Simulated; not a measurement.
Entries from a set of simulations; values are calculated unless marked as measured.

```json
{"subject": "ZrC (model cell, started as zinc blende): the cell at rest", "lattice_ang": [[0.0, 2.5452, 2.5452], [2.5452, 0.0, 2.5452], [2.5452, 2.5452, 0.0]], "atoms": [["Zr", 0.0, 0.0, 0.0], ["C", 0.25, 0.25, 0.25]], "method": "DFT PBE, scalar-relativistic, plane waves, PAW", "program": "unnamed code", "settings_of_one_run": "cutoff 420 eV, 12×12×12 k-mesh, fixed occupations", "cost": "4 runs, 7.8 s in all on 4 threads of Arm Neoverse V1, shared host (the runs of this entry)", "notes": "The structure was built from a prototype and need not be the compound’s stable phase. The starting cell was built on a prototype and not taken from a measurement, so the phase need not exist.", "results": {"space_group_after_relaxation_within_0p01_a": "F-43m", "lattice_constant_a": "5.090 Å", "lattice_constant_b": "5.090 Å", "lattice_constant_c": "5.090 Å", "volume_per_atom": "16.5 Å³", "gap_on_the_k_mesh": "0.490 eV"}}
```

[Logs are printed without paths, hosts, clocks, repeated set-up lines and the standing remarks that a program may print on its own settings, such as how far it seeks lower states.]

[Hosts, paths, dates, database ids (printed as entryN), source tags and the programs' standing remarks are cut or masked in the printed files.]
